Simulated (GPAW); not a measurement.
# C K-edge XANES of YNiC2 (Amm2)

What does one-electron theory with a core hole give for the C K edge of YNiC2 (Amm2)?

Program: GPAW 26.7.0. Level of theory: X-ray absorption from dipole matrix elements to empty bands, plane-wave PAW LDA. Results are calculated unless marked as measured.

## (1) The structure

It takes space group Amm2 (No. 38, orthorhombic). The conventional cell has a = 3.611 Å, b = 4.486 Å, c = 5.982 Å, α = 90.00°, β = 90.00°, γ = 90.00°. Nearest to Y lie 8 C at 2.64 to 2.67 Å and 6 Ni at 2.95 Å. Nearest to Ni lie 4 C at 1.93 to 1.98 Å and 6 Y at 2.95 Å. Nearest to C lie 1 C at 1.37 Å and 2 Ni at 1.93 to 1.98 Å and 4 Y at 2.64 to 2.67 Å. Farther neighbours are not listed.

As a file:

```xyz
4
Lattice="3.6105 0.0000 0.0000 0.0000 2.2428 2.9912 0.0000 -2.2428 2.9912" Properties=species:S:1:pos:R:3 pbc="T T T"
Y     0.0000    0.0000    0.0188
Ni    1.8053    0.0000    3.6698
C     1.8053   -0.6846    1.8140
C     1.8053    0.6846    1.8140
```

## (2) The field without a hole

The ground state comes first: it tells whether the system has a gap, which decides how the excited electron is treated.

Input file scf.py:

```python
import numpy as np
from ase import Atoms
from ase.parallel import parprint, paropen
from gpaw import GPAW, PW, FermiDirac, Mixer, MixerDif, setup_paths
from gpaw.test import gen
setup_paths.insert(0, '.')
gen('C', name='nch1s', xcname='LDA', corehole=(1, 0, 0), write_xml=True)
from gpaw.mpi import world
world.barrier()

atoms = Atoms('YNiC2',
    cell=[[3.61051776, 0, 0],
     [0, 2.24279581, 2.99123466],
     [0, -2.24279581, 2.99123466]],
    scaled_positions=[[0, 0.00313647, 0.00313647],
     [0.5, 0.61343209, 0.61343209],
     [0.5, 0.15059106, 0.45584038],
     [0.5, 0.45584038, 0.15059106]],
    magmoms=[0.0, 2.0, 0.0, 0.0],
    pbc=True)
atoms.calc = calc = GPAW(legacy_gpaw=True, mode=PW(430), xc='LDA', setups={2: 'nch1s'},
    kpts={'size': (7, 7, 7), 'gamma': True}, occupations=FermiDirac(0.05),
    charge=0, mixer=MixerDif(0.05, 8, 50), maxiter=150,
    convergence={'density': 0.0001}, txt='scf.txt')
energy = atoms.get_potential_energy() + calc.get_reference_energy()
ef = calc.get_fermi_level()
out = dict(energy=energy, fermi=ef, forces=atoms.get_forces().tolist(), magmoms=atoms.get_magnetic_moments().tolist())
parprint(f'all-electron energy {energy:.4f} eV, Fermi level {ef:.4f} eV')
ev = np.array([[calc.get_eigenvalues(k, s) for k in range(len(calc.get_ibz_k_points()))] for s in range(calc.get_number_of_spins())])
out['homo'], out['lumo'], out['counts'] = ev[ev < ef].max(), ev[ev > ef].min(), sorted(set((ev < ef).sum((0, 2)).tolist()))
out['filled'] = (ev[:, 0] < ef).sum(1).tolist()
import json
with paropen('out.json', 'w') as f:
    json.dump(out, f)
```

Launch:

```
> OMP_NUM_THREADS=1 mpirun -n 4 gpaw python scf.py
```

Numbers of over 12 decimals in the logs are rounded to 6 here.

Log:

```text
Input parameters:
  convergence: {density: 0.0001}
  kpts: {gamma: True,
         size: (7, 7, 7)}
  maxiter: 150
  mixer: {backend: pulay,
          beta: 0.05,
          method: difference,
          nmaxold: 8,
          weight: 50}
  mode: {ecut: 430.0,
         name: pw}
  occupations: {fixmagmom: False,
                name: fermi-dirac,
                width: 0.05}
  setups: {2: nch1s}

Initialize ...

[... PAW data sets ...]

Reference energy: -135326.087378  # eV

Spin-polarized calculation.
Initial magnetic moment: 2.000000

[... convergence settings ...]
Symmetries present (total): 2
  [... symmetry matrices ...]

343 k-points: 7 x 7 x 7 Monkhorst-Pack grid
100 k-points in the irreducible part of the Brillouin zone
       k-points in crystal coordinates                weights
   0:     0.00000000    0.00000000    0.00000000          1/343
   1:     0.00000000    0.00000000    0.14285714          2/343
   2:     0.00000000    0.00000000    0.28571429          2/343
   3:     0.00000000    0.00000000    0.42857143          2/343
   4:     0.00000000    0.14285714   -0.42857143          2/343
   5:     0.00000000    0.14285714   -0.28571429          2/343
   6:     0.00000000    0.14285714   -0.14285714          2/343
   7:     0.00000000    0.14285714    0.00000000          2/343
   8:     0.00000000    0.14285714    0.14285714          2/343
   9:     0.00000000    0.14285714    0.28571429          2/343
          ...
  99:     0.42857143    0.42857143    0.42857143          4/343

Wave functions: Plane wave expansion
  Cutoff energy: 430.000 eV
  Number of coefficients (min, max): 966, 1000
  Pulay-stress correction: 0.000000 eV/Ang^3 (de/decut=0.000000)
  Using FFTW library
  Wavefunction extrapolation:
    Improved wavefunction reuse through dual PAW basis

Occupation numbers: Fermi-Dirac:
  width: 0.0500  # eV

Eigensolver
   Davidson(niter=2)

Densities:
  Coarse grid: 18*18*18 grid
  Fine grid: 36*36*36 grid
  Total Charge: 0.000000

Density mixing:
  Method: difference
  Backend: pulay
  Linear mixing parameter: 0.05
  old densities: 8
  Width of damping distribution: 1.1
  Damping of long wavelength oscillations: 50

[... Hamiltonian set-up ...]
Number of atoms: 4
Number of atomic orbitals: 33
Number of bands in calculation: 27
Number of valence electrons: 35
Bands to converge: occupied

... initialized

Initializing position-dependent things.

Density initialized from atomic densities
Creating initial wave functions:
  27 bands from LCAO basis set

            Ni

           CC

       Y

Atomic positions and initial magnetic moments

Positions:
   0 Y      0.000000    0.000000    0.018764    ( 0.0000,  0.0000,  0.0000)
   1 Ni     1.805259   -0.000000    3.669839    ( 0.0000,  0.0000,  2.0000)
   2 C      1.805259   -0.684612    1.813979    ( 0.0000,  0.0000,  0.0000)
   3 C      1.805259    0.684612    1.813979    ( 0.0000,  0.0000,  0.0000)

Unit cell:
           periodic     x           y           z      points  spacing
  1. axis:    yes    3.610518    0.000000    0.000000    18     0.2006
  2. axis:    yes    0.000000    2.242796    2.991235    18     0.1994
  3. axis:    yes    0.000000   -2.242796    2.991235    18     0.1994

  Lengths:   3.610518   3.738665   3.738665
  Angles:   73.724343  90.000000  90.000000

Effective grid spacing dv^(1/3) = 0.2025

iter:   1   -36.804028                   +2.0032
iter:   2   -36.843600   -0.68  -1.16    +0.8637
iter:   3   -35.715457   -1.11  -1.23    +0.1538
iter:   4   -35.533336   -1.78  -1.51    +0.0986
iter:   5   -35.532422   -2.68  -1.63    +0.0126
iter:   6   -35.628212   -1.95  -1.65    +0.0029
iter:   7   -35.519076   -2.25  -1.80    -0.0022
iter:   8   -35.521715   -3.53  -2.37    -0.0003
iter:   9   -35.515256c  -3.25  -2.31    +0.0002
iter:  10   -35.513933c  -4.73  -2.84    +0.0001
iter:  11   -35.513970c  -4.48  -3.21    +0.0001
iter:  12   -35.513808c  -5.29  -3.19    +0.0000
iter:  13   -35.513802c  -6.07  -3.90    +0.0000
iter:  14   -35.513801c  -6.11  -3.89    -0.0000
iter:  15   -35.513801c  -7.35  -4.50c   -0.0000
iter:  16   -35.513800c  -7.95c -4.61c   -0.0000

Converged after 16 iterations.

Dipole moment: (-0.000000, 0.000000, -3.556408) |e|*Ang

Total magnetic moment: (0.000000, 0.000000, -0.000000)
Local magnetic moments:
   0 Y  ( 0.000000,  0.000000,  0.000000)
   1 Ni ( 0.000000,  0.000000, -0.000001)
   2 C  ( 0.000000,  0.000000, -0.000000)
   3 C  ( 0.000000,  0.000000, -0.000000)

Energy contributions relative to reference atoms: (reference = -135326.087378)

Kinetic:        +20.394905
Potential:      -18.498048
External:        +0.000000
XC:             -37.211795
Entropy (-ST):   -0.009421
Local:           -0.194151
SIC:             +0.000000
--------------------------
Free energy:    -35.518511
Extrapolated:   -35.513800

Spin contamination: 0.000001 electrons
Showing only first 2 kpts
                      Up                     Down
 Kpt  Band  Eigenvalues  Occupancy  Eigenvalues  Occupancy
  0    15      7.17699    1.00000      7.17699    1.00000
  0    16      8.01919    1.00000      8.01919    1.00000
  0    17      9.64935    0.00033      9.64935    0.00033
  0    18      9.70699    0.00010      9.70699    0.00010

  1    15      6.88188    1.00000      6.88188    1.00000
  1    16      7.81631    1.00000      7.81631    1.00000
  1    17      9.55162    0.00232      9.55162    0.00232
  1    18     10.30930    0.00000     10.30930    0.00000

Fermi level: 9.24841

No gap
No difference between direct/indirect transitions

Forces in eV/Ang:
  0 Y     0.00000    0.00000    0.02501
  1 Ni    0.00000    0.00000    0.09758
  2 C     0.00000    0.03152   -0.06394
  3 C     0.00000   -0.03152   -0.06394
Scalar-relativistic atomic LDA calculation for C (Carbon, Z=6)
Core hole in 1s state (1s occupation: 2.0)
300 radial gridpoints.
|------------------------------------------------|
|------------------------------------------------|
[... the atom generator's iteration count ...]

Energy contributions:
-------------------------
Kinetic:      +37.233774
XC:            -4.729621
Potential:    -69.944456
-------------------------
Total:        -37.440303

state      eigenvalue         ekin         rmax
-----------------------------------------------
1s^2.0 :    -9.951671    15.733548        0.175
2s^2.0 :    -0.501207     1.649369        1.216
2p^2.0 :    -0.198967     1.233970        1.191
-----------------------------------------------
(units: Bohr and Hartree)

Generating PAW setup
Kinetic energy of the core from tauc = 31.481335
Cutoffs:
rc(s)=1.200
rc(p)=1.200
rc(d)=1.200
rc(vbar)=1.080
rc(comp)=1.200
rc(nct)=1.200

Kinetic energy of the core states: 31.467096
Charge: 0.0
Core electrons: 2.0
Valence electrons: 4.0
Pseudo-core charge: 0.032813
Shape function alpha=6.944
Pseudo-electron charge 4.032078
state    eigenvalue         norm
--------------------------------
2s(2) :    -0.501207     1.045313
*s    :     0.498793
2p(2) :    -0.198967     0.954320
*p    :     0.801033
*d    :     0.000000
--------------------------------

Diagonalizing with gridspacing h=0.050

state   all-electron     PAW
-------------------------------
2s:      -0.501207    -0.501829
2p:      -0.198967    -0.199729
*d:                    0.045938
*f:                    0.074849
-------------------------------
all-electron energy -135361.6012 eV, Fermi level 9.2484 eV
```

The job ended after 29 s (4 MPI ranks of Arm Neoverse V2, shared host; peak memory 0.23 GiB).

The mesh shows no gap, so the system is treated as a metal and the core electron is put at the Fermi level (neutral cell).

## (3) Reference energy of the supercell

The photon energy needs a difference of total energies, so the cell and mesh of the coming hole run are first run without a hole.

Input file scf.py:

```python
import numpy as np
from ase import Atoms
from ase.parallel import parprint, paropen
from gpaw import GPAW, PW, FermiDirac, Mixer, MixerDif, setup_paths
from gpaw.test import gen
setup_paths.insert(0, '.')
gen('C', name='nch1s', xcname='LDA', corehole=(1, 0, 0), write_xml=True)
from gpaw.mpi import world
world.barrier()

atoms = Atoms('Y6Ni6C12',
    cell=[[-3.61051776, 0, 5.98246932],
     [-3.61051776, 0, -5.98246932],
     [0, -6.72838743, 2.99123466]],
    scaled_positions=[[0.00156824, 0.99843176, 0],
     [0.50156824, 0.49843177, 0],
     [0.1682349, 0.8317651, 0.33333333],
     [0.6682349, 0.3317651, 0.33333333],
     [0.33490157, 0.66509843, 0.66666667],
     [0.83490157, 0.16509843, 0.66666667],
     [0.05671604, 0.44328395, 0],
     [0.55671605, 0.94328395, 0],
     [0.22338271, 0.27661729, 0.33333333],
     [0.72338271, 0.77661729, 0.33333333],
     [0.39004938, 0.10995062, 0.66666667],
     [0.89004938, 0.60995062, 0.66666667],
     [0.87617042, 0.62382958, 0.10174977],
     [0.37617042, 0.12382958, 0.10174977],
     [0.04283708, 0.45716292, 0.43508311],
     [0.54283708, 0.95716292, 0.43508311],
     [0.20950375, 0.29049625, 0.76841644],
     [0.70950375, 0.79049625, 0.76841644],
     [0.9270453, 0.5729547, 0.89825023],
     [0.4270453, 0.0729547, 0.89825023],
     [0.09371197, 0.40628803, 0.23158356],
     [0.59371197, 0.90628803, 0.23158356],
     [0.26037864, 0.23962136, 0.56491689],
     [0.76037864, 0.73962136, 0.56491689]],
    magmoms=[0.0, 0.0, 0.0, 0.0, 0.0, 0.0, 2.0, 2.0, 2.0, 2.0, 2.0, 2.0, 0.0, 0.0, 0.0, 0.0, 0.0, 0.0, 0.0, 0.0, 0.0, 0.0, 0.0, 0.0],
    pbc=True)
atoms.calc = calc = GPAW(legacy_gpaw=True, mode=PW(430), xc='LDA', setups={12: 'nch1s'},
    kpts={'size': (3, 3, 3), 'gamma': True}, occupations=FermiDirac(0.1),
    charge=0, mixer=MixerDif(0.05, 8, 50), maxiter=150,
    convergence={'density': 0.0001}, txt='scf.txt')
energy = atoms.get_potential_energy() + calc.get_reference_energy()
ef = calc.get_fermi_level()
out = dict(energy=energy, fermi=ef, forces=atoms.get_forces().tolist(), magmoms=atoms.get_magnetic_moments().tolist())
parprint(f'all-electron energy {energy:.4f} eV, Fermi level {ef:.4f} eV')
ev = np.array([[calc.get_eigenvalues(k, s) for k in range(len(calc.get_ibz_k_points()))] for s in range(calc.get_number_of_spins())])
out['homo'], out['lumo'], out['counts'] = ev[ev < ef].max(), ev[ev > ef].min(), sorted(set((ev < ef).sum((0, 2)).tolist()))
out['filled'] = (ev[:, 0] < ef).sum(1).tolist()
import json
with paropen('out.json', 'w') as f:
    json.dump(out, f)
```

Log:

```text
Input parameters:
  convergence: {density: 0.0001}
  kpts: {gamma: True,
         size: (3, 3, 3)}
  maxiter: 150
  mixer: {backend: pulay,
          beta: 0.05,
          method: difference,
          nmaxold: 8,
          weight: 50}
  mode: {ecut: 430.0,
         name: pw}
  occupations: {fixmagmom: False,
                name: fermi-dirac,
                width: 0.1}
  setups: {12: nch1s}

Initialize ...

[...]
2s(2) :    -0.501207     1.045313
*s    :     0.498793
2p(2) :    -0.198967     0.954320
*p    :     0.801033
*d    :     0.000000
--------------------------------

Diagonalizing with gridspacing h=0.050

state   all-electron     PAW
-------------------------------
2s:      -0.501207    -0.501829
2p:      -0.198967    -0.199729
*d:                    0.045938
*f:                    0.074849
-------------------------------
all-electron energy -812169.5658 eV, Fermi level 9.2390 eV
[key lines of the parts left out:]
Converged after 22 iterations.
Dipole moment: (-0.000000, -0.000429, -11.436372) |e|*Ang
Free energy:   -213.170848
Fermi level: 9.23902
```

It took 5.7 min on 4 MPI ranks; peak memory 0.74 GiB.

Reference energy: -812169.566 eV with the cores included.

(Part 1 of 2 ends here.)

[Banner, clock and machine lines of the logs are left out without a mark of their own.]

[Logs are printed without paths, hosts, clocks, repeated set-up lines and the standing remarks that a program may print on its own settings, such as how far it seeks lower states.]

[Hosts, paths, dates, database ids (printed as entryN), source tags and the programs' standing remarks are cut or masked in the printed files.]

[Lists of maxima count a maximum above −3 eV only where it reaches 4 % of the highest in the window and stands out from its surroundings by 2 % of it (1.5 % where it reaches 55 %); shoulders and weaker maxima are passed over, and of the rest the first, up to two pre-edge ones and the few strongest are named.]
